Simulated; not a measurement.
## How the conductance of ZrC/MoSe2/ZrC changes with thickness

How fast does the current through ZrC/MoSe2/ZrC fall with each added layer? Both electrodes are ZrC rock salt(111); the barrier is MoSe2 3R layers (two layers in the relaxed core). In the first transport cell, after relaxation, the nearest pair of electrode and barrier is Zr–Se at 2.77 Å, along the normal, at the lower face and Zr–Se at 2.77 Å, along the normal, at the upper one. All share a net of side 3.33 Å, which strains the lower electrode by +0.0 % and the barrier by +0.9 %, against typed lattice constants near PBE's. The first steps treat the bulk electrodes alone.

Method: PBE+D3(BJ) DFT, plane waves, PAW files, in the first sound run; inputs show where later runs differ.

Most raw output is cut from this account.

## 1. The structure

Symmetry: Fm-3m, No. 225, cubic system. The conventional cell has a = 4.710 Å, b = 4.710 Å, c = 4.710 Å, α = 90.00°, β = 90.00°, γ = 90.00°. Zr has 6 C at 2.35 Å nearest. Nearest to C lie 6 Zr at 2.35 Å. Farther neighbours are not listed.

Structure file:

```cif
data_structure
_symmetry_space_group_name_H-M 'Fm-3m'
_symmetry_Int_Tables_number 225
_cell_length_a 4.7097
_cell_length_b 4.7097
_cell_length_c 4.7097
_cell_angle_alpha 90.000
_cell_angle_beta 90.000
_cell_angle_gamma 90.000
_cell_volume 104.47
loop_
_atom_site_label
_atom_site_type_symbol
_atom_site_symmetry_multiplicity
_atom_site_Wyckoff_symbol
_atom_site_fract_x
_atom_site_fract_y
_atom_site_fract_z
_atom_site_occupancy
Zr1 Zr 4 a 0.00000 0.00000 0.00000 1
C1 C 4 b 0.50000 0.00000 0.00000 1
```

## 2. Layer spacing of the electrode

The electrode is held to the junction's net and relaxed along the normal; its spacing is used for the ideal lead layers.

Input file input.yaml:

```yaml
crystal:
  lattice:
    - [3.33, 0.0, 0.0]
    - [-1.665, 2.8838645946, 0.0]
    - [0.0, 0.0, 8.1587702258]
  atoms:
    - { symbol: Zr, position: [0.0, 0.0, 0.0] }
    - { symbol: C, position: [0.3333333333, 0.6666666667, 0.1666666667] }
    - { symbol: Zr, position: [0.6666666667, 0.3333333333, 0.3333333333] }
    - { symbol: C, position: [0.0, 0.0, 0.5] }
    - { symbol: Zr, position: [0.3333333333, 0.6666666667, 0.6666666667] }
    - { symbol: C, position: [0.6666666667, 0.3333333333, 0.8333333333] }
kpoints:
  mp_grid: { grid: [12, 12, 4] }
scf:
  occupations: { method: fermi_dirac, width: 0.1 }
  max_iter: 150
hamiltonian:
  xc: pbe
  dispersion: d3bj
relax:
  f_tol: 0.01
  max_steps: 40
  cell: { fix: [a, b, angles] }
```

Run with:

```
> dft run input.yaml --threads 4 --pin off --max-ram 10240MiB --backend cpu --events-out ev --progress --plain --runs-dir out
```

Wall time 11 s (4 threads of Arm Neoverse V1, shared host); peak memory 0.55 GiB.

Relaxation path:

```tsv
step	energy less that of the first step (eV)	largest force component (eV/Å)	pressure (GPa)	volume (Å³)
1	0.0000	0.0000	-5.19	78.35
2	0.0269	0.0000	2.45	75.76
3	-0.0170	0.0000	-2.55	77.41
4	-0.0171	0.0000	-2.48	77.38
5*	-0.0160	0.0000	-2.50	77.38
```

Relaxation steps marked * repeat the geometry before them on a plane-wave basis chosen anew for their cell, so energy and pressure can jump there. Relaxation step 2 was tried and not accepted.

Forces are held to the 36 operations that the run works with; a distortion that breaks them can't arise in this run.

```tsv
cell as run	before	after	change
a (Å)	3.330	3.330	-0.0 %
b (Å)	3.330	3.330	-0.0 %
c (Å)	8.159	8.058	-1.2 %
volume (Å³/atom)	13.06	12.90	-1.2 %
```

Final coordinates:

```cif
data_structure
_symmetry_space_group_name_H-M 'P 1'
_symmetry_Int_Tables_number 1
_cell_length_a 3.3300
_cell_length_b 3.3300
_cell_length_c 8.0582
_cell_angle_alpha 90.000
_cell_angle_beta 90.000
_cell_angle_gamma 120.000
_cell_volume 77.38
loop_
_atom_site_label
_atom_site_type_symbol
_atom_site_fract_x
_atom_site_fract_y
_atom_site_fract_z
_atom_site_occupancy
Zr1 Zr 0.00000 0.00000 0.00000 1
C2 C 0.33333 0.66667 0.16667 1
Zr3 Zr 0.66667 0.33333 0.33333 1
C4 C 0.00000 0.00000 0.50000 1
Zr5 Zr 0.33333 0.66667 0.66667 1
C6 C 0.66667 0.33333 0.83333 1
```

Numbers from this step:

```
free energy  : -13311.9019 eV
Fermi energy : 14.99 eV
pressure     : -2.503 GPa
```

## 3. Relaxation

System of this step: ZrC/MoSe2/ZrC. The cell holds 14 atoms: 4 C, 4 Zr, 4 Se and 2 Mo. Its edges and angles: a = 3.330 Å, b = 3.330 Å, c = 39.765 Å, α = 90.0°, β = 90.0°, γ = 120.0°. Vacuum lies along c.

The starting distances are typed guesses, too rough for a quantity that is exponential in distance. A short slab in vacuum serves: only the barrier and the layers next to it are taken over, and later cells can add or drop layers in the barrier's middle. The dipole correction removes the field that unlike faces would set up across the vacuum. Dispersion is added because the sheets are held by van der Waals forces.

Input file input.yaml:

```yaml
crystal:
  lattice:
    - [3.33, 0.0, 0.0]
    - [-1.665, 2.8838645946, 0.0]
    - [0.0, 0.0, 39.7654368924]
  atoms:
    - { symbol: C, position: [0.0, 0.0, 0.2011797336] }
    - { symbol: Zr, position: [0.33333333, 0.66666667, 0.235375134] }
    - { symbol: C, position: [0.66666667, 0.33333333, 0.2695705344] }
    - { symbol: Zr, position: [0.0, 0.0, 0.3037659349] }
    - { symbol: Se, position: [0.0, 0.0, 0.3766935883] }
    - { symbol: Mo, position: [0.66666667, 0.33333333, 0.4186898577] }
    - { symbol: Se, position: [0.0, 0.0, 0.4606861271] }
    - { symbol: Se, position: [0.66666667, 0.33333333, 0.5393138729] }
    - { symbol: Mo, position: [0.33333333, 0.66666667, 0.5813101423] }
    - { symbol: Se, position: [0.66666667, 0.33333333, 0.6233064117] }
    - { symbol: Zr, position: [0.66666667, 0.33333333, 0.6962340651] }
    - { symbol: C, position: [0.0, 0.0, 0.7304294656] }
    - { symbol: Zr, position: [0.33333333, 0.66666667, 0.764624866] }
    - { symbol: C, position: [0.66666667, 0.33333333, 0.7988202664] }
kpoints:
  mp_grid: { grid: [8, 8, 1] }
scf:
  occupations: { method: fermi_dirac, width: 0.1 }
  max_iter: 150
hamiltonian:
  xc: pbe
  dispersion: d3bj
efield:
  axis: 3
  dipole_correction: true
relax:
  f_tol: 0.04
  max_steps: 60
output:
  forces: true
```

The job ended after 63 s (4 threads; peak memory 1.2 GiB).

Relaxation path:

```tsv
step	energy less that of the first step (eV)	largest force component (eV/Å)
1	0.0000	1.7729
2	-0.9773	1.5470
3	-1.8679	0.6851
4	-1.9330	0.7418
5	-1.9958	0.3493
6	-2.0280	0.1332
7	-2.0306	0.0209
8	-2.0306	0.0207
```

Forces are held to the 6 operations that the run works with; a distortion that breaks them can't arise in this run.

The atoms that moved most (Å):

```tsv
atom	dx	dy	dz	length
C1	0.000	0.000	0.796	0.796
C14	0.000	0.000	-0.795	0.795
C3	0.000	0.000	0.615	0.615
C12	0.000	0.000	-0.612	0.612
Zr2	0.000	0.000	0.246	0.246
Zr13	0.000	0.000	-0.244	0.244
Zr4	0.000	0.000	0.213	0.213
Zr11	0.000	0.000	-0.213	0.213
```

This step gave:

- free energy: -49534.6351 eV
- Fermi energy: 5.844 eV
- work function, upper face: 6.052 eV
- work function, lower face: 6.032 eV
- dipole moment: -0.001068 e·Å
- dipole field: -5.06e-4 V/Å

The largest force component on a free atom ends at 0.021 eV/Å. The work functions of the outer faces are 6.03 and 6.05 eV.

## 4. The open system: T(E)

This step: PBE DFT, plane waves, PAW files; ballistic transmission by layer matching between semi-infinite leads.

System of this step: ZrC/MoSe2/ZrC. The cell holds 36 atoms: 16 Zr, 14 C, 4 Se and 2 Mo. Its edges and angles: a = 3.330 Å, b = 3.330 Å, c = 66.018 Å, α = 90.0°, β = 90.0°, γ = 120.0°. Regions: left electrode, 15 atoms (8 Zr and 7 C); barrier, 6 atoms (4 Se and 2 Mo); right electrode, 15 atoms (8 Zr and 7 C). Vacuum lies along c.

The relaxed core is set between ideal electrode layers (this cell holds 6 atomic planes between the electrodes; where that differs from the relaxed slab, whole periods were copied in or cut out without a new relaxation), which the solver continues as semi-infinite leads. A wide energy window on a coarse mesh (12×12) shows where the Fermi level lies against the barrier's bands; the projected density of states shows how far the metals' states reach in.

Input file input.yaml:

```yaml
crystal:
  lattice:
    - [3.33, 0.0, 0.0]
    - [-1.665, 2.8838645946, 0.0]
    - [0.0, 0.0, 66.0179328256]
  atoms:
    - { symbol: Zr, position: [0.33333333, 0.66666667, 0.1060317962] }
    - { symbol: C, position: [0.66666667, 0.33333333, 0.126375218] }
    - { symbol: Zr, position: [0.0, 0.0, 0.1467186398] }
    - { symbol: C, position: [0.33333333, 0.66666667, 0.1670620616] }
    - { symbol: Zr, position: [0.66666667, 0.33333333, 0.1874054834] }
    - { symbol: C, position: [0.0, 0.0, 0.2077489053] }
    - { symbol: Zr, position: [0.33333333, 0.66666667, 0.2280923271] }
    - { symbol: C, position: [0.66666667, 0.33333333, 0.2484357489] }
[... 24 atom lines left out ...]
    - { symbol: C, position: [0.33333333, 0.66666667, 0.8329379384] }
    - { symbol: Zr, position: [0.66666667, 0.33333333, 0.8532813602] }
    - { symbol: C, position: [0.0, 0.0, 0.873624782] }
    - { symbol: Zr, position: [0.33333333, 0.66666667, 0.8939682038] }
kpoints:
  mp_grid: { grid: [12, 12, 1] }
scf:
  occupations: { method: fermi_dirac, width: 0.1 }
  max_iter: 150
hamiltonian:
  xc: pbe
output:
  transmission:
    kmesh: [12, 12]
    e_range: [-4, 2]
    de: 0.1
    leads: [[6, 8], [28, 30]]
  dos: { projected: true, e_range: [-6, 5], de: 0.05 }
  write_potential: true
  write_density: true
  volumetric_format: npy
  elf: true
```

The job ended after 4.4 min (4 threads; peak memory 4.4 GiB; 17 min of CPU time).

Numbers from this step:

```
free energy                                         : -102267.7128 eV
Fermi energy                                        : 11.46 eV
level to which the leads are filled                 : 0 eV from the Fermi level
transmission at the Fermi level (a spin, zone mean) : 0.004405
channels of the lower lead                          : 0.2083
channels of the upper lead                          : 0.2083
potential step in the lower lead                    : 4.7 meV
potential step in the upper lead                    : 5 meV
```

One spin. Transmission, zone mean against energy, zero at the Fermi level:

energy (eV), transmission, zone mean and a bar:
```
    -4.00      0.119 ##############
    -3.90      0.220 #########################
    -3.70      0.065 #######
    -3.40      0.041 #####
    -3.10      0.096 ###########
    -2.90      0.017 ##
    -2.60      0.046 #####
    -2.50      0.163 ###################
    -2.30      0.036 ####
    -2.00      0.015 ##
    -1.70      0.002 
    -1.40      0.000 
    -1.10      0.000 
    -0.90      0.000 
    -0.60      0.000 
    -0.30      0.000 
     0.00      0.004 
     0.30      0.011 #
     0.60      0.007 #
     0.80      0.208 ########################
     0.90      0.103 ############
     1.10      0.154 #################
     1.20      0.264 ##############################
     1.40      0.115 #############
     1.70      0.167 ###################
     2.00      0.097 ###########
```

One spin. Open channels, zone mean against energy, zero at the Fermi level:

```tsv
energy (eV)	lower lead	upper lead
-4.00	0.944	0.944
-3.80	0.944	0.944
-3.70	0.944	0.944
-3.50	0.986	0.986
-3.40	1.07	0.986
-3.20	1.07	1.07
-3.00	0.903	0.903
-2.90	0.938	0.938
-2.70	1.29	1.21
-2.50	1.62	1.62
-2.40	2.04	2.04
-2.20	2.21	2.21
-2.10	2.38	2.29
-1.90	1.94	1.94
-1.70	1.67	1.67
-1.60	1.5	1.5
-1.40	1.42	1.42
-1.20	1.21	1.21
-1.10	1.08	1.08
-0.90	0.875	0.875
-0.80	0.833	0.833
-0.60	0.833	0.833
-0.40	0.583	0.583
-0.30	0.5	0.5
-0.10	0.292	0.292
0.00	0.208	0.208
0.10	0.229	0.229
0.20	0.458	0.458
0.40	0.458	0.458
0.50	0.542	0.542
0.70	0.583	0.583
0.90	0.792	0.792
1.00	0.861	0.861
1.20	0.951	0.951
1.40	1	1
1.50	1.04	1.04
1.70	1.21	1.21
1.80	1.33	1.33
2.00	1.29	1.29
```

Transmission over k1 and k2. At 0.0000 eV from the Fermi level; zeros and values more than six decades under the largest are shown at that floor.

log10 of the mean of each cell; the least values stand at a floor. Values, 12 rows by 12 columns:
```
-7.0 -7.0 -7.0 -7.0 -7.0 -7.0 -7.0 -7.0 -7.0 -7.0 -7.0 -7.0
-7.0 -7.0 -2.0 -7.0 -7.0 -7.0 -2.0 -7.0 -7.0 -7.0 -7.0 -7.0
-7.0 -7.0 -7.0 -1.0 -7.0 -7.0 -1.0 -7.0 -7.0 -7.0 -7.0 -7.0
-7.0 -7.0 -7.0 -7.0 -7.0 -7.0 -7.0 -7.0 -7.0 -7.0 -7.0 -7.0
-7.0 -7.0 -7.0 -7.0 -7.0 -4.6 -4.6 -7.0 -7.0 -7.0 -7.0 -7.0
-7.0 -7.0 -2.0 -1.0 -7.0 -4.6 -6.0 -4.6 -7.0 -1.0 -2.0 -7.0
-7.0 -7.0 -7.0 -7.0 -7.0 -7.0 -4.6 -4.6 -7.0 -7.0 -7.0 -7.0
-7.0 -7.0 -7.0 -7.0 -7.0 -7.0 -7.0 -7.0 -7.0 -7.0 -7.0 -7.0
-7.0 -7.0 -7.0 -7.0 -7.0 -7.0 -1.0 -7.0 -7.0 -1.0 -7.0 -7.0
-7.0 -7.0 -7.0 -7.0 -7.0 -7.0 -2.0 -7.0 -7.0 -7.0 -2.0 -7.0
-7.0 -7.0 -7.0 -7.0 -7.0 -7.0 -7.0 -7.0 -7.0 -7.0 -7.0 -7.0
-7.0 -7.0 -7.0 -7.0 -7.0 -7.0 -7.0 -7.0 -7.0 -7.0 -7.0 -7.0
```
Columns: k1 (b1) from -0.5 to 0.417; rows upwards: k2 (b2) from -0.5 to 0.417.

Open channels of the lower lead over k1 and k2. At 0.0000 eV from the Fermi level.

Ten even steps from '_' (0.00) to '@' (3.00):
```
________________________
____--______--__________
______--____--__________
________________________
__________****__________
--__----__**@@**__----__
____________****________
________________________
____________--____--____
____________--______--__
________________________
--__________--__________
```
Columns: k1 (b1) from -0.5 to 0.417; rows upwards: k2 (b2) from -0.5 to 0.417.

Projected DOS an atom over height of the atomic layer and energy from the Fermi level. Layers: Zr C Zr C Zr C Zr C Zr C Zr C Zr C Zr Se Mo Se Se Mo Se Zr C Zr C Zr C Zr C Zr C Zr C Zr C Zr; projections on atoms miss part of the total, and the computed bands can run out at the top of the range; a column is the mean of 3 neighbouring layers, the last of those left over.

Values in states/eV, 22 rows by 12 columns, each cell a mean:
```
0.65 0.35 0.55 0.41 0.43 0.50 0.45 0.37 0.40 0.54 0.36 0.65
0.90 0.32 0.38 0.36 0.44 0.74 0.79 0.44 0.35 0.39 0.32 0.91
0.65 0.32 0.42 0.31 0.36 0.64 0.68 0.41 0.30 0.40 0.32 0.64
0.51 0.24 0.35 0.20 0.46 0.97 0.92 0.42 0.22 0.36 0.24 0.52
0.42 0.23 0.28 0.17 0.40 1.23 1.12 0.41 0.18 0.28 0.22 0.41
0.22 0.17 0.24 0.22 0.58 1.08 1.24 0.51 0.21 0.24 0.17 0.23
0.88 0.12 0.09 0.13 0.38 0.33 0.28 0.39 0.12 0.08 0.11 0.88
1.03 0.25 0.18 0.25 0.78 0.39 0.41 0.99 0.29 0.19 0.26 1.03
0.54 0.23 0.20 0.23 0.37 0.05 0.03 0.22 0.21 0.20 0.23 0.55
0.16 0.27 0.24 0.28 0.11 0.06 0.06 0.11 0.28 0.24 0.28 0.16
0.26 0.47 0.48 0.43 0.19 0.32 0.33 0.19 0.44 0.49 0.47 0.26
0.48 0.75 0.75 0.68 0.32 1.01 0.99 0.32 0.70 0.76 0.75 0.47
0.87 1.81 1.66 1.81 0.64 0.41 0.38 0.64 1.84 1.66 1.80 0.86
1.42 1.57 1.48 1.75 1.11 1.08 1.02 1.07 1.70 1.46 1.57 1.42
1.05 0.56 0.44 0.43 0.97 0.94 1.03 1.08 0.44 0.45 0.58 1.07
0.66 0.49 0.51 0.51 1.08 1.07 0.98 1.02 0.50 0.50 0.48 0.66
0.48 0.46 0.48 0.50 0.66 0.81 0.80 0.65 0.50 0.48 0.45 0.48
0.52 0.39 0.39 0.32 0.55 0.75 0.86 0.49 0.29 0.38 0.39 0.52
0.24 0.21 0.18 0.24 0.45 0.67 0.62 0.52 0.25 0.18 0.22 0.24
0.08 0.10 0.09 0.13 0.23 0.78 0.74 0.24 0.12 0.08 0.10 0.08
0.00 0.00 0.01 0.02 0.11 0.80 0.85 0.11 0.03 0.01 0.00 0.00
0.00 0.00 0.00 0.00 0.03 0.78 0.80 0.03 0.00 0.00 0.00 0.00
```
Columns: height of the atomic layer (Å) from 8.34 to 57.7 (not evenly spaced); rows upwards: energy from the Fermi level (eV) from -6 to 3.

Electrostatic potential energy in the ca plane at fractional y = 0.333, with atoms of C and Zr and Mo and Se within 0.2 Å of it. With pseudopotentials it is smooth inside the atoms' cores, unlike the true potential.

Ten even steps from '0' (-55 eV) to '9' (14 eV), each cell a mean:
```
99876789999876789987657899999998999999997557
99777768999767778984103689999843799999974103
99778868998678868872000589999610499999972001
99778768999678768973001689999721699999973001
99866679999866679986335799999977899999986335
99988899888988899998778999888999998899998778
99999998778999999999999998878999987789999999
99999998778999999999999998777899987789999999
99999998888999999999889999888999988889999889
```
Columns run along c (16.0 Å, from fractional 0.50 to 0.74 of the cell; values clipped at the 3rd and 97th percentile), rows up along a (3.3 Å). Atoms in or near the plane, at fractional coordinates: Se at (0.52, 0.67), Se at (0.57, 0.67), Zr at (0.61, 0.67), C at (0.67, 0.67), Zr at (0.73, 0.67).

Valence density in the ca plane at fractional y = 0.333, with atoms of C and Zr and Mo and Se within 0.2 Å of it. It is the smooth field of the valence electrons, not physical close to the nuclei.

Values in e/Å³, 5 rows by 16 columns, each cell a mean:
```
 0  0  0  3  0  0  2  1  0  2  1  0  0  1  0  0
 0  0  1 18  1  0 15  5  1  4  1  0  1  1  0  0
 0  0  0  3  1  0  3  1  0  2  1  0  0  1  0  0
 0  0  0  0  0  0  0  0  0  0  0  0  0  0  0  0
 0  0  0  0  0  0  0  0  0  0  0  0  0  0  0  0
```
Columns run along c (16.0 Å, from fractional 0.47 to 0.72 of the cell), rows up along a (3.3 Å). Atoms in or near the plane, at fractional coordinates: Se at (0.52, 0.67), Se at (0.57, 0.67), Zr at (0.61, 0.67), C at (0.67, 0.67).

ELF in the ca plane at fractional y = 0.333, with atoms of C and Zr and Mo and Se within 0.2 Å of it. It is the smooth field of the valence electrons, not physical close to the nuclei.

Ten even steps from '0' (0.04) to '9' (0.86), each cell a mean:
```
43136632342002687531001234552355235543005898
21388872122126877874210012223688622310028986
10583484012248722897410000125855842100049972
10486683012137854886310001224777732210039973
32268852232014788742100123432577423431016998
55323223542111465311001356763222246765102677
67631137752232121133102577875322367887400123
68741257852232111244202578876423467887500012
67421125752111243222101467775212257776301356
```
Columns run along c (16.0 Å, from fractional 0.28 to 0.53 of the cell), rows up along a (3.3 Å). Atoms in or near the plane, at fractional coordinates: Zr at (0.31, 0.67), C at (0.37, 0.67), Mo at (0.45, 0.67), Se at (0.52, 0.67).

At the Fermi level the transmission is 0.0044, as a zone mean for one spin on this coarse mesh. At the Fermi level the layers of this cell's barrier hold from 0.12 to 0.94 states an eV and atom: none is empty there, through tails of the electrodes' states or through bands of its own. In the worse lead the potential repeats within 5 meV, which the program lets pass.

(Part 1 of 2 ends here.)

[Logs are printed without paths, hosts, clocks, repeated set-up lines and the standing remarks that a program may print on its own settings, such as how far it seeks lower states.]

[Hosts, paths, dates, database ids (printed as entryN), source tags and the programs' standing remarks are cut or masked in the printed files.]
